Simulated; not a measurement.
# GaAs/InP: band offsets and transmission through a thin layer, part 4 of 5

Is the second crystal in GaAs/InP a barrier for electrons, for holes, or both? The lead is GaAs zinc blende(111) and the layer set into it InP zinc blende(111), on a common net of side 4.214 Å (+3.6 % and +0.0 % against typed lattice constants near PBE's). Layer spacings come from each crystal relaxed along the normal on that net, and the joins take bond lengths estimated from both crystals. The first steps treat the bulk crystals alone. r2SCAN has lattice constants of its own, so the true strain differs.

r2SCAN DFT, plane waves, PAW files (the session's first sound run).

So far. Step 8 (Transmission through the layer, stack GaAs 10 / InP 6 …): At the listed wavevectors the lead's channels close after -0.08 eV and open again at +0.22 eV (grid energies). At +0.42 eV, 0.2 eV over the upper of these grid energies, the mean transmission is 0.27, and at -0.28 eV it is 0.62. In the worse lead the potential repeats within 40 meV, which the program flags as too much for a lead, so a field runs through the lead, as a polar stacking gives, or the lead is short.

## 12. Relaxation

This step: r2SCAN DFT, plane waves, PAW files.

The stack is relaxed at a fixed cell, since the spacings at the joins were only estimated. The total length stays as laid. The atoms in the middle of the lead are held.

input.yaml reads:

```yaml
crystal:
  lattice:
    - [4.214, 0.0, 0.0]
    - [-2.107, 3.6494310515, 0.0]
    - [-2.107, 1.2164770172, 26.1976783136]
  atoms:
    - { symbol: As, position: [0.0, 0.0, 0.0] }
    - { symbol: Ga, position: [0.3428385539, 0.6571614461, 0.0285156617] }
    - { symbol: As, position: [0.3741019747, 0.6258980253, 0.1223059241] }
    - { symbol: Ga, position: [0.7169405286, 0.2830594714, 0.1508215858] }
    - { symbol: As, position: [0.7482039494, 0.2517960506, 0.2446118482] }
    - { symbol: Ga, position: [0.0910425033, -0.0910425033, 0.2731275099] }
    - { symbol: As, position: [0.1223059241, -0.1223059241, 0.3669177723] }
    - { symbol: Ga, position: [0.465144478, 0.534855522, 0.395433434] }
    - { symbol: As, position: [0.4964078988, 0.5035921012, 0.4892236964] }
    - { symbol: Ga, position: [0.8392464527, 0.1607535473, 0.5177393581] }
    - { symbol: P, position: [0.8691345191, 0.1308654809, 0.6074035572] }
    - { symbol: In, position: [0.2130469083, -0.2130469083, 0.639140725] }
    - { symbol: P, position: [0.2456312279, -0.2456312279, 0.7368936837] }
    - { symbol: In, position: [0.5895436172, 0.4104563828, 0.7686308515] }
    - { symbol: P, position: [0.6221279367, 0.3778720633, 0.8663838102] }
    - { symbol: In, position: [0.966040326, 0.033959674, 0.898120978] }
kpoints:
  mp_grid: { grid: [8, 8, 1] }
scf:
  occupations: { method: fixed }
  max_iter: 120
hamiltonian:
  xc: r2scan
relax:
  f_tol: 0.03
  max_steps: 40
  constraints: [{ sites: [2, 3, 4, 5, 6, 7] }]
output:
  forces: true
```

Command:

```
$ dft run input.yaml --threads 4 --pin off --max-ram 10240MiB --backend cpu --events-out ev --progress --plain --runs-dir out
```

Numbers of over 12 decimals in the logs are rounded to 6 here.

Log:

```text
[...]
Crystal: 16 atoms, lattice volume = 402.886 Å³
Basis set: ecut = 500 eV, 10277 PW (Γ), exchange–correlation on 128×128×768 points (64 copies of the dense FFT grid, shifted against one another)
Bands: 117, of which v1, the nominal top of the filled ones, is band 97 counted from 1 (96 counted from 0)
Symmetry: 2 space group operations
k-points: 21 of 64 (time reversal used)
[...]
SCF iter   1: F=—  HF=-62393.404573 eV  |F-HF|=—  |Δ(HF+E_count)|=         —  Δρ=7.38e-3  dr2=1.25e-1  dr2_τ=4.55e-2  ethr=1.77e-3  ⟨swp⟩=5.2  Hψ=7838  notcnv=0  defer=318
[...]
SCF iter   6: F=-62393.444357 eV  HF=-62393.444348 eV  |F-HF|=9.05e-6  |Δ(HF+E_count)|=   2.31e-5  Δρ=6.03e-5  dr2=2.14e-5  dr2_τ=3.83e-7  ethr=1.16e-8  ⟨swp⟩=3.1  Hψ=10344  notcnv=0
SCF 1 converged in 6 iterations: F = -62393.444357 eV  dr2 = 2.14e-5
[...]
relax step   1: F+E_penalty+E_count = -62393.44435657 eV  Δ(F+E_penalty+E_count) = +0.000e0 eV  max|allowed force component| = 1.526e-1 eV/Å  Δτ_max = 0.0000 Å  (6 SCF iters, dr2 threshold 2.25e-5 eV, accepted)
[...]
SCF iter   7: F=-62393.444989 eV  HF=-62393.444989 eV  |F-HF|=1.24e-8  |Δ(HF+E_count)|=   6.01e-7  Δρ=5.08e-6  dr2=1.60e-7  dr2_τ=2.35e-9  ethr=7.51e-10  ⟨swp⟩=4.0  Hψ=7123  notcnv=0
SCF 2 converged in 7 iterations: F = -62393.444989 eV  dr2 = 1.60e-7
relax step   2: F+E_penalty+E_count = -62393.44498859 eV  Δ(F+E_penalty+E_count) = -6.320e-4 eV  max|allowed force component| = 1.626e-1 eV/Å  Δτ_max = 0.0420 Å  (7 SCF iters, dr2 threshold 1.46e-6 eV, accepted)
SCF iter   1: F=—  HF=-62393.431139 eV  |F-HF|=—  |Δ(HF+E_count)|=         —  Δρ=8.38e-4  dr2=3.12e-3  dr2_τ=1.62e-2  ethr=1.55e-5  ⟨swp⟩=4.4  Hψ=4337  notcnv=0  defer=378
[...]
SCF iter   6: F=-62393.446913 eV  HF=-62393.446913 eV  |F-HF|=1.35e-8  |Δ(HF+E_count)|=   4.59e-7  Δρ=6.80e-6  dr2=2.64e-7  dr2_τ=7.04e-9  ethr=8.51e-10  ⟨swp⟩=4.8  Hψ=8388  notcnv=0
SCF 3 converged in 6 iterations: F = -62393.446913 eV  dr2 = 2.64e-7
relax step   3: F+E_penalty+E_count = -62393.44691323 eV  Δ(F+E_penalty+E_count) = -1.925e-3 eV  max|allowed force component| = 1.198e-2 eV/Å  Δτ_max = 0.0201 Å  (6 SCF iters, dr2 threshold 1.65e-6 eV, accepted)
[...]
SCF iter   2: F=-62393.446913 eV  HF=-62393.446913 eV  |F-HF|=6.72e-8  |Δ(HF+E_count)|=   8.21e-8  Δρ=3.97e-6  dr2=6.85e-8  dr2_τ=1.50e-9  ethr=5.15e-11  ⟨swp⟩=3.0  Hψ=9504  notcnv=0
SCF 4 converged in 2 iterations: F = -62393.446913 eV  dr2 = 6.85e-8
relax step   4: F+E_penalty+E_count = -62393.44691337 eV  Δ(F+E_penalty+E_count) = -1.355e-7 eV  max|allowed force component| = 1.199e-2 eV/Å  Δτ_max = 0.0000 Å  (2 SCF iters, accepted)
[...]
SCF iter   2: F=-62393.446913 eV  HF=-62393.446913 eV  |F-HF|=3.26e-8  |Δ(HF+E_count)|=   5.04e-8  Δρ=2.58e-6  dr2=2.82e-8  dr2_τ=4.86e-10  ethr=3.53e-11  ⟨swp⟩=4.0  Hψ=6966  notcnv=0
SCF 5 converged in 2 iterations: F = -62393.446913 eV  dr2 = 2.82e-8
SCF converged after 2 iterations
Free energy (F): -62393.446913 eV
[...]
Internal energy: -62393.446913 eV  (E = F + TS)
E sigma→0 (E₀):  -62393.446913 eV
Fermi energy:    6.739580 eV
[...]
--- Forces (eV/Å), atoms counted from 1 ---
  atom   1  As    -0.00002161     0.00001248     0.01077214
  atom   2  Ga     0.00001653    -0.00000955    -0.00089667
  atom   3  As    -0.00006223     0.00003593    -0.00364977
  atom   4  Ga     0.00011181    -0.00006455    -0.01652726
  atom   5  As    -0.00005976     0.00003450     0.01527956
  atom   6  Ga     0.00001181    -0.00000682    -0.01227008
  atom   7  As     0.00005376    -0.00003104     0.01021729
  atom   8  Ga    -0.00004524     0.00002612     0.00470573
  atom   9  As    -0.00000600     0.00000347     0.00339241
  atom  10  Ga    -0.00000741     0.00000428    -0.01198882
  atom  11  P      0.00001071    -0.00000619     0.01092334
  atom  12  In    -0.00000184     0.00000106    -0.00469402
  atom  13  P      0.00000008    -0.00000005     0.00026248
  atom  14  In    -0.00000808     0.00000467    -0.00057039
  atom  15  P      0.00000145    -0.00000084     0.00563588
  atom  16  In     0.00000534    -0.00000308    -0.01041000
  max |Σ_I F_I| component: 1.82e-4 eV/Å
--- Relaxed structure (4 steps of the walk, 4 accepted, 0 SCFs on fresh bases) ---
  F+E_penalty+E_count = -62393.44691337 eV   max|allowed force component| = 1.199e-2 eV/Å
  atoms:
    - { symbol: As, position: [-1.230935889058984e-5, 1.2309358890589851e-5, -5.1279778170322344e-5] }
    - { symbol: Ga, position: [0.342814, 0.657186, 0.028427] }
    - { symbol: As, position: [0.3741019747, 0.625898, 0.122306] }
    - { symbol: Ga, position: [0.7169405286, 0.2830594714, 0.150822] }
    - { symbol: As, position: [0.7482039494, 0.2517960506, 0.244612] }
    - { symbol: Ga, position: [0.091043, -0.091043, 0.2731275099] }
    - { symbol: As, position: [0.1223059241, -0.122306, 0.366918] }
    - { symbol: Ga, position: [0.465144, 0.534855522, 0.395433] }
    - { symbol: As, position: [0.496407, 0.503593, 0.489256] }
    - { symbol: Ga, position: [0.839296, 0.160704, 0.517921] }
    - { symbol: P, position: [0.869313, 0.130687, 0.607971] }
    - { symbol: In, position: [0.213289, -0.213289, 0.639900] }
    - { symbol: P, position: [0.245768, -0.245768, 0.737376] }
    - { symbol: In, position: [0.589772, 0.410228, 0.769383] }
    - { symbol: P, position: [0.622281, 0.377719, 0.866875] }
    - { symbol: In, position: [0.966310, 0.033690, 0.898954] }
```

Elapsed: 2.2 min, on 4 threads of Arm Neoverse V2, shared host; peak memory 2.5 GiB; 8.7 min of CPU time.

Relaxation path:

```tsv
step	energy less that of the first step (eV)	largest force component (eV/Å)
1	0.0000	0.1526
2	-0.0006	0.1626
3	-0.0026	0.0120
4	-0.0026	0.0120
```

The atoms that moved most (Å):

```tsv
atom	dx	dy	dz	length
In16	0.000	0.000	0.022	0.022
In12	0.000	0.000	0.020	0.020
In14	0.000	0.000	0.020	0.020
P11	0.000	0.000	0.015	0.015
P15	0.000	0.000	0.013	0.013
P13	0.000	0.000	0.013	0.013
```

Final coordinates:

```cif
data_structure
_symmetry_space_group_name_H-M 'P 1'
_symmetry_Int_Tables_number 1
_cell_length_a 4.2140
_cell_length_b 4.2140
_cell_length_c 26.3104
_cell_angle_alpha 85.407
_cell_angle_beta 94.593
_cell_angle_gamma 120.000
_cell_volume 402.89
loop_
_atom_site_label
_atom_site_type_symbol
_atom_site_fract_x
_atom_site_fract_y
_atom_site_fract_z
_atom_site_occupancy
As1 As 0.99999 0.00001 0.99995 1
Ga2 Ga 0.34281 0.65719 0.02843 1
As3 As 0.37410 0.62590 0.12231 1
Ga4 Ga 0.71694 0.28306 0.15082 1
As5 As 0.74820 0.25180 0.24461 1
Ga6 Ga 0.09104 0.90896 0.27313 1
As7 As 0.12231 0.87769 0.36692 1
Ga8 Ga 0.46514 0.53486 0.39543 1
As9 As 0.49641 0.50359 0.48926 1
Ga10 Ga 0.83930 0.16070 0.51792 1
P11 P 0.86931 0.13069 0.60797 1
In12 In 0.21329 0.78671 0.63990 1
P13 P 0.24577 0.75423 0.73738 1
In14 In 0.58977 0.41023 0.76938 1
P15 P 0.62228 0.37772 0.86688 1
In16 In 0.96631 0.03369 0.89895 1
```

Numbers from this step:

| Item | Value |
| --- | --- |
| free energy | -62393.4469 eV |
| Fermi energy | 6.740 eV |

The largest force component on a free atom ends at 0.012 eV/Å.

## 13. T(E) with relaxed joins, stack GaAs 10 / InP 6, barrier thickness 10.29 Å

This step: r2SCAN DFT, plane waves, PAW files; ballistic transmission by layer matching, the first crystal as both leads.

T(E) again on the relaxed positions.

input.yaml reads:

```yaml
crystal:
  lattice:
    - [4.214, 0.0, 0.0]
    - [-2.107, 3.6494310515, 0.0]
    - [-2.107, 1.2164770172, 26.1976783136]
  atoms:
    - { symbol: As, position: [-1.23094e-05, 1.23094e-05, -5.12798e-05] }
    - { symbol: Ga, position: [0.3428136813, 0.6571863187, 0.0284265726] }
    - { symbol: As, position: [0.3741019747, 0.6258980253, 0.1223059241] }
    - { symbol: Ga, position: [0.7169405286, 0.2830594714, 0.1508215858] }
    - { symbol: As, position: [0.7482039494, 0.2517960506, 0.2446118482] }
    - { symbol: Ga, position: [0.0910425033, -0.0910425033, 0.2731275099] }
    - { symbol: As, position: [0.1223059241, -0.1223059241, 0.3669177723] }
    - { symbol: Ga, position: [0.465144478, 0.534855522, 0.395433434] }
    - { symbol: As, position: [0.4964065627, 0.5035934373, 0.4892556012] }
    - { symbol: Ga, position: [0.8392962374, 0.1607037626, 0.5179210068] }
    - { symbol: P, position: [0.8693127867, 0.1306872133, 0.6079709882] }
    - { symbol: In, position: [0.2132892636, -0.2132892636, 0.6398997269] }
    - { symbol: P, position: [0.2457676463, -0.2457676463, 0.73737575] }
    - { symbol: In, position: [0.5897715499, 0.4102284501, 0.7693829235] }
    - { symbol: P, position: [0.6222808075, 0.3777191925, 0.8668752967] }
    - { symbol: In, position: [0.9663098293, 0.0336901707, 0.8989535668] }
kpoints:
  mp_grid: { grid: [8, 8, 1] }
scf:
  occupations: { method: fermi_dirac, width: 0.02585 }
  max_iter: 120
hamiltonian:
  xc: r2scan
output:
  eigenvalues: true
  dos: null
  transmission:
    leads: [[4, 6]]
    kpoints: [[0.0, 0.0], [-0.0469, 0.0234]]
    e_range: [-1.63, 2.17]
    de: 0.05
  write_potential: true
  write_density: true
  volumetric_format: npy
checkpoint:
  write: relaxed.run
  compress: false
  write_wavefunctions: false
```

Log:

```text
[...]
Crystal: 16 atoms, lattice volume = 402.886 Å³
Basis set: ecut = 500 eV, 10277 PW (Γ), exchange–correlation on 128×128×768 points (64 copies of the dense FFT grid, shifted against one another)
Bands: 117, of which v1, the nominal top of the filled ones, is band 97 counted from 1 (96 counted from 0)
Symmetry: 2 space group operations
[...]
k-points: 21 of 64 (time reversal used)
[...]
SCF iter   1: F=—  HF=-62393.406875 eV  |F-HF|=—  |Δ(HF+E_count)|=         —  Δρ=7.40e-3  dr2=1.20e-1  dr2_τ=4.56e-2  ethr=1.77e-3  ⟨swp⟩=6.9  Hψ=9961  notcnv=0  defer=15
[...]
SCF iter   9: F=-62393.446914 eV  HF=-62393.446914 eV  |F-HF|=7.93e-8  |Δ(HF+E_count)|=   1.42e-7  Δρ=2.16e-6  dr2=8.72e-8  dr2_τ=4.99e-10  ethr=5.15e-11  ⟨swp⟩=10.4  Hψ=9398  notcnv=0
SCF 1 converged in 9 iterations: F = -62393.446914 eV  dr2 = 8.72e-8
[...]
transmission: 9 of 72 steps passed
transmission: 17 of 72 steps passed
[...]
transmission: 72 of 72 steps passed
SCF converged after 9 iterations
Free energy (F): -62393.446914 eV
[...]
Internal energy: -62393.446907 eV  (E = F + TS)
E sigma→0 (E₀):  -62393.446911 eV
Entropy (-TS):   -0.000007 eV (-0.000 meV/atom)
Fermi energy:    6.936835 eV
[...]
--- Band table (eV; the first three rows and the last of 21) ---
  k-point 0: bands = [... 93 lower, 6.3483, 6.5653, 6.5654, 6.7395, 7.1335, 7.2717, 7.4492, 7.7435, ... 16 higher]
  k-point 1: bands = [... 93 lower, 6.0753, 6.2634, 6.4145, 6.5800, 8.2678, 8.3774, 8.4326, 8.5254, ... 16 higher]
  k-point 2: bands = [... 93 lower, 5.8336, 5.8699, 6.0826, 6.1016, 8.4377, 8.7909, 8.8928, 9.0778, ... 16 higher]
  k-point 20: bands = [... 93 lower, 5.3056, 5.3601, 5.6517, 5.7812, 8.1100, 8.3357, 8.5172, 8.7032, ... 16 higher]
--- Transmission ---
  basis      : 163 plane waves across, 36 finite elements along
  points     : 2, as listed
[...]
channels       : 0.000000e0 a spin
[...]
slowest decay  : 0.0295 /Å at (0.0000, 0.0000)
  junction   : crystal 0 to crystal 0, 8.01 to 31.00 Å
    transmission   : 0.000000e0 a spin
[...]
```

Run time: 74 s. Hardware: 4 threads; peak memory 2.6 GiB; 4.8 min of CPU time.

This step gave:

```yaml
fermi_energy: 6.937 eV
potential_step_in_the_lower_lead: 35.3 meV
```

One spin. The transmission, mean over the listed wavevectors by energy, zero at the Fermi level:

```tsv
energy (eV)	transmission, mean over the listed wavevectors
-1.63	0.909
-1.53	0.950
-1.43	1.29
-1.33	2.03
-1.23	2.66
-1.13	2.44
-1.03	2.24
-0.93	2.29
-0.83	2.25
-0.73	2.33
-0.58	2.02
-0.48	1.68
-0.38	1.04
-0.28	0.628
-0.18	0.268
-0.08	0.161
0.02	0
0.12	0
0.22	0.154
0.32	0.285
0.42	0.277
0.52	0.622
0.62	0.568
0.72	0.506
0.82	0.437
0.92	0.355
1.02	0.247
1.12	0.108
1.27	0
1.37	0
1.47	0
1.57	0
1.67	0
1.77	0
1.87	0
1.97	0
2.07	0
2.17	0
```

At the listed wavevectors the lead's channels close after -0.08 eV and open again at +0.22 eV (grid energies). At +0.42 eV, 0.2 eV over the upper of these grid energies, the mean transmission is 0.28, and at -0.28 eV it is 0.63. In the worse lead the potential repeats within 35 meV, which the program flags as too much for a lead, so a field runs through the lead, as a polar stacking gives, or the lead is short.

## 14. Band offsets on the relaxed joins

This step: Band offsets by the line-up of averaged potentials, r2SCAN DFT, plane waves, PAW files.

The spacings at the joins set the interface dipole, so the alignment is repeated on the relaxed stack.

align.yaml reads:

```yaml
offset:
  left: { bulk: { run: GaAs.run }, window: [4.503, 9.807], period: 3.2041 }
  right: { bulk: { run: InP.run }, window: [18.493, 21.921], period: 3.3923 }
  interface: { run: relaxed.run, axis: 3 }
```

Command:

```
$ dft align-bands align.yaml -- --threads 4 --pin off
```

Log:

```text
valence offset -0.303 eV, conduction offset +0.329 eV (right less left)
[...]
line-up -2.2721 eV
[...]
```

Wall time 0.07 s (4 threads).

Numbers from this step:

| Item | Value |
| --- | --- |
| valence-band offset | -0.3033 eV |
| conduction-band offset | 0.3289 eV |
| line-up of the mean potentials | -2.272 eV |
| climb of the potential across the left window | -0.04812 eV |
| climb of the potential across the right window | 0.07225 eV |

The valence offset is -0.30 eV. The program warns that the averaged potential varies by up to 0.072 eV inside a window, over its limit of 0.03 eV, so these middles are not quite bulk-like. The climbs have opposite signs, a built-in field, so the offset depends on where the windows lie. By hand: the valence edge lies +1.246 eV from the mean potential in the first crystal and +3.215 eV in the second, and the means differ by -2.272 eV across the join, so the offset is (+3.215) − (+1.246) + (-2.272) = -0.303 eV.

(Part 4 of 5 ends here.)

[Logs are printed without paths, hosts, clocks, repeated set-up lines and the standing remarks that a program may print on its own settings, such as how far it seeks lower states.]

[Hosts, paths, dates, database ids (printed as entryN), source tags and the programs' standing remarks are cut or masked in the printed files.]
